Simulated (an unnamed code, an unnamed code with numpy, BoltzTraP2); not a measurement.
# GeF2 (invented, started as fluorite): band edges, effective masses and transport, part 2 of 2

Wanted: the gap, valleys, effective masses and constant-relaxation-time transport of GeF2 (invented, started as fluorite).

unnamed code; DFT LDA, scalar-relativistic, plane waves, PAW.

So far, hole density-of-states mass at 300 K (m_e): step 10 (Boltzmann transport at constant relaxation time) 25.9.

## (11) The same bands in BoltzTraP2

A public code on the same bands checks the own sums.

This step: DFT LDA, scalar-relativistic, plane waves, PAW; rigid bands, constant relaxation time (BoltzTraP2 26.3.1).

Started as:

```console
$ btp2 -vv -n 2 interpolate -m 5 -e -0.14 -E 0.14 boltztrap.boltztrap
$ btp2 -vv -n 2 integrate interpolation.bt2 300:801:250
```

Elapsed: 5.1 s, on 2 threads of Arm Neoverse V1, shared host; peak memory 0.36 GiB; 5.3 s of CPU time.

Resolved: 1.6 or more steps of the interpolation mesh to the thermal or Fermi wavevector, and some 400 points in the thermal shell; interpolated between the rows of .condtens and .halltens to the stated doping; x, y and z agree. Transport, by row:

| T (K) | doping (cm^-3, + holes) | mu - E_VBM (eV) | S x (uV/K) | sigma/tau x (1/(Ω m s)) | kappa_e/tau x (W/(m K s)) | R_H xyz, B along z (cm³/C) | resolved by the mesh |
| --- | --- | --- | --- | --- | --- | --- | --- |
| 300 | -1.00e21 | 3.812 | -69.4 | 3.70e19 | 2.40e14 | -0.00525 | no |
| 300 | -3.00e20 | 3.729 | -148 | 1.14e19 | 6.31e13 | -0.0173 | no |
| 300 | -1.00e20 | 3.686 | -236.2 | 3.79e18 | 1.96e13 | -0.0523 | yes |
| 300 | -3.00e19 | 3.65 | -337.7 | 1.14e18 | 5.74e12 | -0.175 | yes |
| 300 | -1.00e19 | 3.62 | -431.7 | 3.78e17 | 1.90e12 | -0.527 | yes |
| 300 | -1.00e18 | 3.56 | -629.8 | 3.78e16 | 1.89e11 | -5.27 | yes |
| 300 | 1.00e18 | 0.2097 | 886.3 | 8.69e15 | 3.05e10 | -0.0255 | yes |
| 300 | 1.00e19 | 0.1502 | 688 | 8.69e16 | 3.08e11 | -0.00269 | yes |
| 300 | 3.00e19 | 0.1217 | 593.4 | 2.61e17 | 9.24e11 | -9.45e-4 | yes |
| 300 | 1.00e20 | 0.0904 | 489.6 | 8.68e17 | 3.08e12 | -3.33e-4 | yes |
| 300 | 3.00e20 | 0.0614 | 394.9 | 2.60e18 | 9.27e12 | -1.57e-4 | yes |
| 300 | 1.00e21 | 0.0284 | 291 | 8.60e18 | 3.11e13 | -9.36e-5 | yes |
| 550 | -1.00e21 | 3.803 | -115.2 | 3.65e19 | 3.94e14 | -0.00527 | yes |
| 550 | -3.00e20 | 3.703 | -207 | 1.12e19 | 1.07e14 | -0.0175 | yes |
| 550 | -1.00e20 | 3.639 | -298.8 | 3.73e18 | 3.44e13 | -0.0524 | yes |
| 550 | -3.00e19 | 3.578 | -401.6 | 1.12e18 | 1.02e13 | -0.175 | yes |
| 550 | -1.00e19 | 3.524 | -496 | 3.74e17 | 3.37e12 | -0.524 | yes |
| 550 | -1.00e18 | 3.415 | -694.2 | 3.74e16 | 3.35e11 | -5.24 | yes |
| 550 | 1.00e18 | 0.4168 | 917.9 | 8.10e15 | 4.58e10 | -0.602 | yes |
| 550 | 1.00e19 | 0.3077 | 719.6 | 8.10e16 | 4.63e11 | -0.0604 | yes |
| 550 | 3.00e19 | 0.2555 | 624.9 | 2.43e17 | 1.39e12 | -0.0202 | yes |
| 550 | 1.00e20 | 0.1983 | 521.1 | 8.10e17 | 4.64e12 | -0.00609 | yes |
| 550 | 3.00e20 | 0.1455 | 426.2 | 2.43e18 | 1.40e13 | -0.00206 | yes |
| 550 | 1.00e21 | 0.0861 | 321.7 | 8.06e18 | 4.72e13 | -6.56e-4 | yes |
| 800 | -1.00e21 | 3.786 | -149.6 | 3.58e19 | 5.30e14 | -0.00529 | yes |
| 800 | -3.00e20 | 3.665 | -245.9 | 1.09e19 | 1.49e14 | -0.0176 | yes |
| 800 | -1.00e20 | 3.579 | -338.7 | 3.66e18 | 4.85e13 | -0.0526 | yes |
| 800 | -3.00e19 | 3.492 | -441.8 | 1.10e18 | 1.44e13 | -0.175 | yes |
| 800 | -1.00e19 | 3.416 | -536.3 | 3.67e17 | 4.79e12 | -0.526 | yes |
| 800 | -1.00e18 | 3.256 | -734.5 | 3.67e16 | 4.77e11 | -5.26 | yes |
| 800 | 1.00e18 | 0.6295 | 933.2 | 7.74e15 | 5.92e10 | -1.12 | yes |
| 800 | 1.00e19 | 0.4707 | 734.9 | 7.74e16 | 5.98e11 | -0.113 | yes |
| 800 | 3.00e19 | 0.3949 | 640.2 | 2.32e17 | 1.80e12 | -0.0376 | yes |
| 800 | 1.00e20 | 0.3116 | 536.4 | 7.74e17 | 6.00e12 | -0.0113 | yes |
| 800 | 3.00e20 | 0.2351 | 441.4 | 2.32e18 | 1.81e13 | -0.00381 | yes |
| 800 | 1.00e21 | 0.1494 | 336.8 | 7.71e18 | 6.09e13 | -0.00118 | yes |

Where its mesh resolves the carriers it lies within 3 µV/K of the own sums, in the mean over directions.

## (12) Transport again, with the gap or the interpolation changed

Another number of star functions tests whether the interpolation has settled.

This step: DFT LDA, scalar-relativistic, plane waves, PAW (unnamed code with numpy post-processing).

Mean of the diagonal. Seebeck coefficient against n-type doping:

| n-type doping (cm^-3) | 300 K (μV/K) | 600 K (μV/K) | 900 K (μV/K) |
| --- | --- | --- | --- |
| 1.0e17 | -830 | -902 | -946 |
| 1.0e18 | -631 | -703 | -747 |
| 3.0e18 | -537 | -609 | -652 |
| 1.0e19 | -433 | -505 | -549 |
| 3.0e19 | -339 | -411 | -454 |
| 1.0e20 | -237 | -308 | -351 |
| 3.0e20 | - | -215 | -258 |
| 1.0e21 | -68 | -122 | -161 |

Mean of the diagonal. Table of Seebeck coefficient by p-type doping:

| p-type doping (cm^-3) | 300 K (μV/K) | 600 K (μV/K) | 900 K (μV/K) |
| --- | --- | --- | --- |
| 1.0e17 | 1087 | 1121 | 1136 |
| 1.0e18 | 889 | 923 | 938 |
| 3.0e18 | 794 | 828 | 843 |
| 1.0e19 | 690 | 724 | 740 |
| 3.0e19 | 596 | 630 | 645 |
| 1.0e20 | 492 | 526 | 541 |
| 3.0e20 | 397 | 431 | 446 |
| 1.0e21 | 293 | 326 | 342 |

Settings: bands on 18×18×18 points, 283 star functions (1 a point), sums on 63×63×63; no shift of the gap.

For p-type 1e18 cm⁻³ at 900 K the Seebeck coefficient goes from 938 to 938 µV/K.

## (13) Results

- gap: 3.686 eV, indirect
- valence-band maximum: L
- conduction-band minimum: Γ–X at 0.80
- electron masses (mₑ): 0.519, 0.519, 2.45
- electron valleys: 6
- hole valleys: 4
- hole masses along [100], from the top branch down (mₑ): 2.95
- hole masses along [111], from the top branch down (mₑ): 9.64
- Seebeck coefficient at 300 K, n-type 1e19 cm⁻³ (x, y, z): -431, -431, -431 µV/K
- Seebeck coefficient at 300 K, p-type 1e19 cm⁻³ (x, y, z): 690, 690, 690 µV/K

GeF2 (invented, started as fluorite) has an indirect gap of 3.69 eV at this level, from L to Γ–X at 0.80, with conductivity masses of 0.70 mₑ (from the curvature) for electrons and 3.3 mₑ (thermal average) for holes. The conduction valley is strongly anisotropic: its heaviest mass is 4.7 times its lightest. At 1e20 cm⁻³ and 300 K the power factor over τ is about equal for electrons and holes. BoltzTraP2 and the finer own interpolation differ by 2 µV/K in the median over 10 shared points, 3 at most. Between 1e17 and 1e18 cm⁻³ the Seebeck coefficient of holes falls by 199 µV/K, the (k/e) ln 10 = 198 µV/K a decade of a non-degenerate gas. At 300 K and 1e18 cm⁻³ the holes give a Lorenz number of 1.17e-8 V²/K², against 1.86e-8 for one parabolic band: bands that are flat along one direction or narrow against kT pull it down (1.49e-8 in two dimensions). Holes in wide-gap halides tend to trap themselves and hop, and such crystals are hard to dope, so the p-type rows are formal. Semilocal functionals usually give gaps that are too small, and light masses that are too light along with them. Spin–orbit coupling is left out, which can shift and split bands of the heavier elements. The structure was built on a prototype and is not known to exist; its stability against other structures was not tested. A zone-centre mode is imaginary: this structure is unstable and would distort. Heavy hole masses rest on level differences of a few meV, which the changing plane-wave count disturbs at this cutoff; they can be off by a quarter.

[Launcher and loader lines and one remark on files are left out of these logs.]

[Logs are printed without paths, hosts, clocks, repeated set-up lines and the standing remarks that a program may print on its own settings, such as how far it seeks lower states.]

[Hosts, paths, dates, database ids (printed as entryN), source tags and the programs' standing remarks are cut or masked in the printed files.]
